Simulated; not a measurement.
**I(V) of Li(100) / 3 layers LiCl / Li(100)**

How much leaks through the barrier in Li(100) / 3 layers LiCl / Li(100)?

Method: plane-wave DFT, PBE+D3(BJ), PAW files; relaxation of a short slab with its lowest layers held, in the first sound run; inputs show where later runs differ.

## (1) Starting point

The cell holds 14 atoms: 11 Li and 3 Cl. Its edges and angles: a = 3.510 Å, b = 3.510 Å, c = 36.632 Å, α = 90.0°, β = 90.0°, γ = 90.0°. It derives from LiCl and Li. Vacuum lies along c.

## (2) Relaxing the junction's middle

The distances at the junction aren't known in advance. A short slab of four layers a side finds them cheaply; its lowest layers are held. D3(BJ) dispersion is added in case the barrier binds weakly; it also acts between the metal's atoms, where it tends to overbind.

Input file input.yaml:

```yaml
crystal:
  lattice:
    - [3.51, 0.0, 0.0]
    - [0.0, 3.51, 0.0]
    - [0.0, 0.0, 36.631669074]
  atoms:
    - { symbol: Li, position: [0.5, 0.5, 0.1637927005] }
    - { symbol: Li, position: [0.0, 0.0, 0.2117020653] }
    - { symbol: Li, position: [0.5, 0.5, 0.2596114302] }
    - { symbol: Li, position: [0.0, 0.0, 0.3075207951] }
    - { symbol: Cl, position: [0.0, 0.0, 0.386687267] }
    - { symbol: Li, position: [0.5, 0.5, 0.386687267] }
    - { symbol: Cl, position: [0.5, 0.5, 0.4590518249] }
    - { symbol: Li, position: [0.0, 0.0, 0.4590518249] }
    - { symbol: Cl, position: [0.0, 0.0, 0.5314163828] }
    - { symbol: Li, position: [0.5, 0.5, 0.5314163828] }
    - { symbol: Li, position: [0.0, 0.0, 0.6105828547] }
    - { symbol: Li, position: [0.5, 0.5, 0.6584922195] }
    - { symbol: Li, position: [0.0, 0.0, 0.7064015844] }
    - { symbol: Li, position: [0.5, 0.5, 0.7543109493] }
kpoints:
  mp_grid: { grid: [7, 7, 1] }
hamiltonian:
  xc: pbe
  dispersion: d3bj
scf:
  occupations: { method: fermi_dirac, width: 0.1 }
relax:
  f_tol: 0.03
  max_steps: 80
  constraints: [{ sites: [0, 1] }]
output:
  write_potential: true
  write_density: true
  volumetric_format: npy
```

Launch:

```
$ dft run input.yaml --threads 8 --pin off --max-ram 14336MiB --backend cpu --events-out ev --progress --plain --runs-dir out
```

Numbers of over 12 decimals in the logs are rounded to 6 here.

The log of the run:

```text
Warning: crystal.symmetry: narrowed to the stabiliser of the relax constraints — unitary ops 16 → 8; lowered at sites 0, 1, 12, 13 (the operations that carried what is held of a site onto what its image site leaves free; the constrained walk keeps no symmetry that its constraints do not admit)
Engine: dft, x86_64-unknown-linux-gnu
Pseudopotentials: kind: paw
Pseudopotential: Li, paw, valence charge 3, recommended cutoff 420 eV (normal), Li.paw
Pseudopotential: Cl, paw, valence charge 7, recommended cutoff 420 eV (normal), Cl.paw
Functional definition: PBE
  parameter kappa = 0.804
  parameter beta = 0.066725
  exchange = pbe_x(kappa = kappa, mu = beta*pi^2/3)
  correlation = pbe_c(beta = beta)
Crystal: 14 atoms, lattice volume = 451.306 Å³
Basis set: ecut = 420 eV, 8815 PW (Γ), exchange–correlation on 48×48×500 points (8 copies of the dense FFT grid, shifted against one another)
Bands: 41, of which v1, the nominal top of the filled ones, is band 27 counted from 1 (26 counted from 0)
Symmetry: 8 space group operations
k-points: 10 of 49
Non-local potential: Li, projectors of the file, l = 0: 3, l = 1: 2, l = 2: 1
Non-local potential: Cl, projectors of the file, l = 0: 2, l = 1: 2, l = 2: 2
PAW form: soft (Blöchl's): semilocal exchange-correlation on the pseudo side does not see the compensation charge
PAW one-centre angular grid: Li, 110 points (default); XC on 64 Gauss nodes
PAW one-centre angular grid: Cl, 110 points (default); XC on 64 Gauss nodes
Initial density: superposition of atomic densities (neutral atoms: chi_scale 0, normalization atom), corrected by the library's trained network
Initial wavefunctions: pseudopotential atomic-orbital guess
Functional: x = pbe(κ = 0.804, μ = 0.219515), c = pbe(β = 0.066725)
SCF iter   1: F=—  HF=-5501.893944 eV  |F-HF|=—  |Δ(HF+E_count)|=         —  Δρ=1.19e-3  dr2=2.71e-1  ethr=1.77e-3  ⟨swp⟩=11.4  Hψ=2466  notcnv=0  defer=4
preconditioner: auto → LDOS  [metal: Δε(μ)=0.175 eV  Ē_g=7.087 eV  σ=0.100 eV  W_gap=0.40  n_scr=50 (ndim 8)  ℏωp=8.9 eV  f_vac=0.312  D(μ)=4.87/eV (n_scr^D=16)  β→1.0]
SCF iter   2: F=—  HF=-5501.883820 eV  |F-HF|=—  |Δ(HF+E_count)|=   1.01e-2  Δρ=9.95e-4  dr2=1.68e-2  ethr=5.01e-4  ⟨swp⟩=1.7  Hψ=520  notcnv=0  defer=17
SCF iter   3: F=—  HF=-5501.882153 eV  |F-HF|=—  |Δ(HF+E_count)|=   1.67e-3  Δρ=5.65e-4  dr2=3.97e-3  ethr=3.11e-5  ⟨swp⟩=2.0  Hψ=558  notcnv=0  defer=17
SCF iter   4: F=—  HF=-5501.881190 eV  |F-HF|=—  |Δ(HF+E_count)|=   9.63e-4  Δρ=1.09e-4  dr2=2.16e-4  ethr=7.36e-6  ⟨swp⟩=2.0  Hψ=517  notcnv=0  defer=15
SCF iter   5: F=—  HF=-5501.881218 eV  |F-HF|=—  |Δ(HF+E_count)|=   2.79e-5  Δρ=5.76e-5  dr2=3.59e-5  ethr=4.01e-7  ⟨swp⟩=2.0  Hψ=498  notcnv=0  defer=15
SCF iter   6: F=-5501.881215 eV  HF=-5501.881214 eV  |F-HF|=2.61e-7  |Δ(HF+E_count)|=   3.17e-6  Δρ=1.67e-5  dr2=3.27e-6  ethr=4.17e-8  ⟨swp⟩=10.0  Hψ=2947  notcnv=0
SCF 1 converged in 6 iterations: F = -5501.881215 eV  dr2 = 3.27e-6
  greatest PAW one-centre occupation: 1.000 electrons in one spin orbital (limit 2), on the Li atom at site 0 (counted from 0), in its partial waves of l = 0
relax step   1: F+E_penalty+E_count = -5501.88121472 eV  Δ(F+E_penalty+E_count) = +0.000e0 eV  max|allowed force component| = 1.659e-1 eV/Å  Δτ_max = 0.0000 Å  (6 SCF iters, dr2 threshold 2.25e-5 eV, accepted)
Initial density: handed on by an earlier stage of this run
Initial wavefunctions: those handed on with the density
iter 1 solved again at ethr=7.65e-4 eV; its pass at ethr=3.10e-3 eV (dr2=4.13e-1 eV) is discarded
SCF iter   1: F=—  HF=-5501.961092 eV  |F-HF|=—  |Δ(HF+E_count)|=         —  Δρ=1.80e-3  dr2=4.16e-1  ethr=7.65e-4  ⟨swp⟩=1.0  Hψ=1502  notcnv=0  defer=23
preconditioner: auto → LDOS  [metal: Δε(μ)=0.040 eV  Ē_g=7.164 eV  σ=0.100 eV  W_gap=0.10  n_scr=50 (ndim 8)  ℏωp=8.9 eV  f_vac=0.317  D(μ)=4.92/eV (n_scr^D=16)  β→1.0]
SCF iter   2: F=—  HF=-5501.940148 eV  |F-HF|=—  |Δ(HF+E_count)|=   2.09e-2  Δρ=1.38e-3  dr2=2.96e-2  ethr=7.65e-4  ⟨swp⟩=2.5  Hψ=598  notcnv=0  defer=23
SCF iter   3: F=—  HF=-5501.936051 eV  |F-HF|=—  |Δ(HF+E_count)|=   4.10e-3  Δρ=8.97e-4  dr2=1.13e-2  ethr=5.47e-5  ⟨swp⟩=2.4  Hψ=707  notcnv=0  defer=19
SCF iter   4: F=—  HF=-5501.933854 eV  |F-HF|=—  |Δ(HF+E_count)|=   2.20e-3  Δρ=2.66e-4  dr2=1.57e-3  ethr=2.09e-5  ⟨swp⟩=2.0  Hψ=466  notcnv=0  defer=19
SCF iter   5: F=—  HF=-5501.933798 eV  |F-HF|=—  |Δ(HF+E_count)|=   5.61e-5  Δρ=7.82e-5  dr2=7.24e-5  ethr=2.91e-6  ⟨swp⟩=2.0  Hψ=496  notcnv=0  defer=19
SCF iter   6: F=—  HF=-5501.933795 eV  |F-HF|=—  |Δ(HF+E_count)|=   3.31e-6  Δρ=2.34e-5  dr2=6.58e-6  ethr=1.34e-7  ⟨swp⟩=2.0  Hψ=525  notcnv=0  defer=19
SCF iter   7: F=—  HF=-5501.933795 eV  |F-HF|=—  |Δ(HF+E_count)|=   3.15e-7  Δρ=1.17e-5  dr2=1.93e-6  ethr=3.19e-9  ⟨swp⟩=9.7  Hψ=2864  notcnv=0
SCF iter   8: F=-5501.933795 eV  HF=-5501.933795 eV  |F-HF|=1.10e-7  |Δ(HF+E_count)|=   1.01e-9  Δρ=5.28e-6  dr2=3.24e-7  ethr=3.19e-9  ⟨swp⟩=9.0  Hψ=2373  notcnv=0
SCF 2 converged in 8 iterations: F = -5501.933795 eV  dr2 = 3.24e-7
  Residual-converged pass: ⟨swp⟩=1.0  Hψ=450  notcnv=0  max |occ|·‖R‖ = 7.0e-9 eV (tolerance 1.0e-8 eV)  dr2=3.24e-7  dr2_onsite=2.69e-9  max |Δocc| = 6.9e-12
  greatest PAW one-centre occupation: 1.000 electrons in one spin orbital (limit 2), on the Li atom at site 13 (counted from 0), in its partial waves of l = 0
relax step   2: F+E_penalty+E_count = -5501.93379524 eV  Δ(F+E_penalty+E_count) = -5.258e-2 eV  max|allowed force component| = 7.758e-2 eV/Å  Δτ_max = 0.1943 Å  (8 SCF iters, dr2 threshold 1.72e-6 eV, accepted)
iter 1 solved again at ethr=1.18e-3 eV; its pass at ethr=3.10e-3 eV (dr2=6.35e-1 eV) is discarded
SCF iter   1: F=—  HF=-5501.997948 eV  |F-HF|=—  |Δ(HF+E_count)|=         —  Δρ=1.98e-3  dr2=6.41e-1  ethr=1.18e-3  ⟨swp⟩=1.0  Hψ=1509  notcnv=0  defer=17
preconditioner: auto → LDOS  [metal: Δε(μ)=0.053 eV  Ē_g=7.336 eV  σ=0.100 eV  W_gap=0.13  n_scr=50 (ndim 8)  ℏωp=8.9 eV  f_vac=0.321  D(μ)=4.83/eV (n_scr^D=16)  β→1.0]
SCF iter   2: F=—  HF=-5501.972071 eV  |F-HF|=—  |Δ(HF+E_count)|=   2.59e-2  Δρ=1.13e-3  dr2=1.69e-2  ethr=1.18e-3  ⟨swp⟩=2.2  Hψ=465  notcnv=0  defer=17
SCF iter   3: F=—  HF=-5501.972950 eV  |F-HF|=—  |Δ(HF+E_count)|=   8.79e-4  Δρ=1.04e-3  dr2=1.38e-2  ethr=3.12e-5  ⟨swp⟩=2.0  Hψ=653  notcnv=0  defer=18
SCF iter   4: F=—  HF=-5501.969588 eV  |F-HF|=—  |Δ(HF+E_count)|=   3.36e-3  Δρ=1.55e-4  dr2=4.77e-4  ethr=2.56e-5  ⟨swp⟩=2.0  Hψ=507  notcnv=0  defer=19
SCF iter   5: F=—  HF=-5501.969625 eV  |F-HF|=—  |Δ(HF+E_count)|=   3.67e-5  Δρ=5.15e-5  dr2=3.63e-5  ethr=8.83e-7  ⟨swp⟩=2.0  Hψ=512  notcnv=0  defer=19
[...]
relax step   4: F+E_penalty+E_count = -5501.99905366 eV  Δ(F+E_penalty+E_count) = -2.947e-2 eV  max|allowed force component| = 4.699e-2 eV/Å  Δτ_max = 0.1993 Å  (9 SCF iters, accepted)
relax step   5: F+E_penalty+E_count = -5502.02051430 eV  Δ(F+E_penalty+E_count) = -2.146e-2 eV  max|allowed force component| = 7.745e-2 eV/Å  Δτ_max = 0.1961 Å  (7 SCF iters, dr2 threshold 1.10e-6 eV, accepted)
relax step   6: F+E_penalty+E_count = -5502.03817001 eV  Δ(F+E_penalty+E_count) = -1.766e-2 eV  max|allowed force component| = 1.233e-1 eV/Å  Δτ_max = 0.1987 Å  (6 SCF iters, dr2 threshold 4.42e-6 eV, accepted)
relax step   7: F+E_penalty+E_count = -5502.05666912 eV  Δ(F+E_penalty+E_count) = -1.850e-2 eV  max|allowed force component| = 3.316e-2 eV/Å  Δτ_max = 0.1943 Å  (6 SCF iters, dr2 threshold 1.52e-5 eV, accepted)
relax step   8: F+E_penalty+E_count = -5502.07810123 eV  Δ(F+E_penalty+E_count) = -2.143e-2 eV  max|allowed force component| = 4.125e-2 eV/Å  Δτ_max = 0.1951 Å  (9 SCF iters, accepted)
relax step   9: F+E_penalty+E_count = -5502.09482365 eV  Δ(F+E_penalty+E_count) = -1.672e-2 eV  max|allowed force component| = 6.895e-2 eV/Å  Δτ_max = 0.1983 Å  (9 SCF iters, accepted)
relax step  10: F+E_penalty+E_count = -5502.09815230 eV  Δ(F+E_penalty+E_count) = -3.329e-3 eV  max|allowed force component| = 1.220e-1 eV/Å  Δτ_max = 0.1909 Å  (7 SCF iters, dr2 threshold 4.75e-6 eV, accepted)
relax step  11: F+E_penalty+E_count = -5502.12104978 eV  Δ(F+E_penalty+E_count) = -2.290e-2 eV  max|allowed force component| = 2.721e-2 eV/Å  Δτ_max = 0.1946 Å  (7 SCF iters, dr2 threshold 1.49e-5 eV, accepted)
relax step  12: F+E_penalty+E_count = -5502.12105126 eV  Δ(F+E_penalty+E_count) = -1.479e-6 eV  max|allowed force component| = 2.727e-2 eV/Å  Δτ_max = 0.0000 Å  (4 SCF iters, accepted)
relax step  13: F+E_penalty+E_count = -5502.12963323 eV  Δ(F+E_penalty+E_count) = -8.582e-3 eV  max|allowed force component| = 4.315e-2 eV/Å  Δτ_max = 0.1909 Å  (10 SCF iters, accepted)
relax step  14: F+E_penalty+E_count = -5502.13172457 eV  Δ(F+E_penalty+E_count) = -2.091e-3 eV  max|allowed force component| = 7.439e-2 eV/Å  Δτ_max = 0.1180 Å  (7 SCF iters, dr2 threshold 1.86e-6 eV, accepted)
relax step  15: F+E_penalty+E_count = -5502.13408558 eV  Δ(F+E_penalty+E_count) = -2.361e-3 eV  max|allowed force component| = 4.144e-2 eV/Å  Δτ_max = 0.0620 Å  (6 SCF iters, dr2 threshold 5.53e-6 eV, accepted)
relax step  16: F+E_penalty+E_count = -5502.13795173 eV  Δ(F+E_penalty+E_count) = -3.866e-3 eV  max|allowed force component| = 3.876e-2 eV/Å  Δτ_max = 0.1726 Å  (9 SCF iters, accepted)
relax step  17: F+E_penalty+E_count = -5502.13979375 eV  Δ(F+E_penalty+E_count) = -1.842e-3 eV  max|allowed force component| = 4.816e-2 eV/Å  Δτ_max = 0.1592 Å  (8 SCF iters, accepted)
relax step  18: F+E_penalty+E_count = -5502.14056994 eV  Δ(F+E_penalty+E_count) = -7.762e-4 eV  max|allowed force component| = 2.710e-2 eV/Å  Δτ_max = 0.0476 Å  (6 SCF iters, dr2 threshold 2.03e-6 eV, accepted)
iter 1 solved again at ethr=9.81e-10 eV; its pass at ethr=3.10e-3 eV (dr2=5.30e-7 eV) is discarded
SCF iter   1: F=—  HF=-5502.140678 eV  |F-HF|=—  |Δ(HF+E_count)|=         —  Δρ=7.24e-6  dr2=5.33e-7  ethr=9.81e-10  ⟨swp⟩=1.0  Hψ=1060  notcnv=0  defer=27
preconditioner: auto → LDOS  [metal: Δε(μ)=0.023 eV  Ē_g=7.474 eV  σ=0.100 eV  W_gap=0.06  n_scr=50 (ndim 8)  ℏωp=8.9 eV  f_vac=0.372  D(μ)=4.63/eV (n_scr^D=14)  β→1.0]
SCF iter   2: F=—  HF=-5502.140570 eV  |F-HF|=—  |Δ(HF+E_count)|=   1.08e-4  Δρ=6.30e-6  dr2=4.92e-7  ethr=9.81e-10  ⟨swp⟩=2.0  Hψ=673  notcnv=0  defer=27
SCF iter   3: F=-5502.140570 eV  HF=-5502.140570 eV  |F-HF|=6.13e-9  |Δ(HF+E_count)|=   3.61e-8  Δρ=2.63e-6  dr2=6.30e-8  ethr=1.85e-10  ⟨swp⟩=7.0  Hψ=2347  notcnv=0
SCF 19 converged in 3 iterations: F = -5502.140570 eV  dr2 = 6.30e-8
relax step  19: F+E_penalty+E_count = -5502.14057014 eV  Δ(F+E_penalty+E_count) = -1.922e-7 eV  max|allowed force component| = 2.720e-2 eV/Å  Δτ_max = 0.0000 Å  (3 SCF iters, accepted)
NSCF: frozen V_eff on 10 k-points
the band table was solved once a step of the walk had ended and its energy, with any forces and stress, was formed, with the checks that follow a solve (2711 applications of the Hamiltonian). They found nothing against the state; the energy, forces and stress were not computed again (output.eigenvalues in the input reference)
WARN: The output density's exchange-correlation potential varies sharply where the density is thin. Do not read a vacuum level from v_tot or v_xc, or from such a field of the output density. On a cell that repeats whose density bears no net charge and no dipole along the vacuum's axis use v_es (v_loc + v_h of the components); under efield.dipole_correction with no amplitude use v_es + v_field, which holds any externa [...]
SCF converged after 3 iterations
Free energy (F): -5502.140570 eV
Harris-Foulkes:  -5502.140570 eV  (|F-HF|=6.13e-9)
Internal energy: -5501.984272 eV  (E = F + TS)
E sigma→0 (E₀):  -5502.062421 eV
Entropy (-TS):   -0.156298 eV (-11.164 meV/atom)
Fermi energy:    0.671193 eV
--- Per-component energies (eV) ---
  E_band       = -1227.067167
  E_kinetic    = 722.839290
  E_local      = -36546.450334  (includes V_loc(G=0)·N_el)
  E_nonlocal   = -279.959353
  E_hartree    = 17760.679956
  E_xc         = -436.554291
  E_vxc        = -514.519631  (∫ρ·V_xc dr)
  E_paw        = -2209.397889  (= ΣΔE_a)
  E_vpaw       = -130.330121  (= ΣTr[D̂ρ^β])
  E_aug_tail   = 0.000468  (compensation charges beyond the density's cutoff)
  E_ewald      = 15489.352290
  E_disp       = -2.494411  (pairwise vdW)
  E_smearing   = -0.156298  (= −TS)
  E_closure    = 0.000000  (closes the sum)
  Σ components = -5502.140570   (vs F -5502.140570, Δ=0.00e0)
--- Forces (eV/Å), atoms counted from 1 ---
  atom   1  Li     0.00000000     0.00000000     0.06229186
  atom   2  Li     0.00000000     0.00000000    -0.06167719
  atom   3  Li     0.00000000     0.00000000     0.00170429
  atom   4  Li    -0.00000000     0.00000000     0.00374978
  atom   5  Cl    -0.00000000     0.00000000    -0.00489317
  atom   6  Li     0.00000000     0.00000000    -0.00770107
  atom   7  Cl     0.00000000     0.00000000    -0.01882505
  atom   8  Li    -0.00000000     0.00000000     0.00664857
  atom   9  Cl    -0.00000000     0.00000000     0.02418325
  atom  10  Li    -0.00000000     0.00000000     0.00194620
  atom  11  Li     0.00000000     0.00000000    -0.02719705
  atom  12  Li    -0.00000000     0.00000000     0.01318088
  atom  13  Li     0.00000000     0.00000000     0.00286446
  atom  14  Li    -0.00000000     0.00000000     0.00378823
  max |Σ_I F_I| component: 6.40e-5 eV/Å
--- Band table (eV; the first three rows and the last of 10) ---
  k-point 0: bands = [... 23 lower, -2.5051, -2.4921, -1.2321, -1.2069, 0.4638, 0.5101, 2.0091, 2.1660, ... 10 higher]
  k-point 1: bands = [... 23 lower, -2.3239, -2.3118, -1.0464, -1.0318, 0.6535, 0.6761, 2.2165, 2.2968, ... 10 higher]
  k-point 2: bands = [... 23 lower, -1.7856, -1.7692, -0.5354, -0.5171, 1.0488, 1.0840, 1.9188, 1.9256, ... 10 higher]
  k-point 9: bands = [... 23 lower, 0.5470, 0.5815, 1.1619, 1.2051, 1.8911, 1.9188, 2.7272, 2.7891, ... 10 higher]
--- Relaxed structure (19 steps of the walk, 19 accepted, 0 SCFs on fresh bases) ---
  F+E_penalty+E_count = -5502.14057014 eV   max|allowed force component| = 2.720e-2 eV/Å
  atoms:
    - { symbol: Li, position: [0.5, 0.5, 0.163793] }
    - { symbol: Li, position: [0.0, 0.0, 0.211702] }
    - { symbol: Li, position: [0.5, 0.5, 0.250612] }
    - { symbol: Li, position: [0, 0.0, 0.294681] }
    - { symbol: Cl, position: [0, 0.0, 0.359864] }
    - { symbol: Li, position: [0.5, 0.5, 0.359275] }
    - { symbol: Cl, position: [0.5, 0.5, 0.429467] }
    - { symbol: Li, position: [0, 0.0, 0.429588] }
    - { symbol: Cl, position: [0, 0.0, 0.498667] }
    - { symbol: Li, position: [0.5, 0.5, 0.501540] }
    - { symbol: Li, position: [0, 0.0, 0.563853] }
    - { symbol: Li, position: [0.5, 0.5, 0.606995] }
    - { symbol: Li, position: [0, 0.0, 0.646097] }
    - { symbol: Li, position: [0.5, 0.5, 0.691595] }
```

Wall time 39 s (8 threads of Intel Xeon Platinum 8488C (Sapphire Rapids), shared host); peak memory 1.1 GiB; 4.4 min of CPU time.

Relaxation path:

```csv
step,energy less that of the first step (eV),largest force component (eV/Å)
1,0.0000,0.1659
2,-0.0526,0.0776
3,-0.0884,0.0547
4,-0.1178,0.0470
5,-0.1393,0.0775
6,-0.1570,0.1233
7,-0.1755,0.0332
8,-0.1969,0.0412
9,-0.2136,0.0689
10,-0.2169,0.1220
11,-0.2398,0.0272
12,-0.2398,0.0273
13,-0.2484,0.0431
14,-0.2505,0.0744
15,-0.2529,0.0414
16,-0.2567,0.0388
17,-0.2586,0.0482
18,-0.2594,0.0271
19,-0.2594,0.0272
```

The atoms that moved most (Å):

```csv
atom,dx,dy,dz,length
Li14,0.000,0.000,-2.297,2.297
Li13,0.000,0.000,-2.209,2.209
Li12,0.000,0.000,-1.886,1.886
Li11,0.000,0.000,-1.712,1.712
Cl9,0.000,0.000,-1.200,1.200
Li10,0.000,0.000,-1.094,1.094
Cl7,0.000,0.000,-1.084,1.084
Li8,0.000,0.000,-1.079,1.079
```

The relaxed structure:

```cif
data_structure
_symmetry_space_group_name_H-M 'P 1'
_symmetry_Int_Tables_number 1
_cell_length_a 3.5100
_cell_length_b 3.5100
_cell_length_c 36.6317
_cell_angle_alpha 90.000
_cell_angle_beta 90.000
_cell_angle_gamma 90.000
_cell_volume 451.31
loop_
_atom_site_label
_atom_site_type_symbol
_atom_site_fract_x
_atom_site_fract_y
_atom_site_fract_z
_atom_site_occupancy
Li1 Li 0.50000 0.50000 0.16379 1
Li2 Li 0.00000 0.00000 0.21170 1
Li3 Li 0.50000 0.50000 0.25061 1
Li4 Li 0.00000 0.00000 0.29468 1
Cl5 Cl 0.00000 0.00000 0.35986 1
Li6 Li 0.50000 0.50000 0.35927 1
Cl7 Cl 0.50000 0.50000 0.42947 1
Li8 Li 0.00000 0.00000 0.42959 1
Cl9 Cl 0.00000 0.00000 0.49867 1
Li10 Li 0.50000 0.50000 0.50154 1
Li11 Li 0.00000 0.00000 0.56385 1
Li12 Li 0.50000 0.50000 0.60700 1
Li13 Li 0.00000 0.00000 0.64610 1
Li14 Li 0.50000 0.50000 0.69159 1
```

This step gave:

```yaml
free_energy: -5502.1406 eV
energy_at_zero_smearing: -5502.0624 eV
fermi_energy: 0.6712 eV
```

One spacing between layers goes from 2.90 Å at the start to 2.28 Å. The largest force component on a free atom ends at 0.027 eV/Å, under the tolerance of 0.03, after 19 steps.

(Continued in part 2 of 2.)

[Logs are printed without paths, hosts, clocks, repeated set-up lines and the standing remarks that a program may print on its own settings, such as how far it seeks lower states.]

[Hosts, paths, dates, database ids (printed as entryN), source tags and the programs' standing remarks are cut or masked in the printed files.]
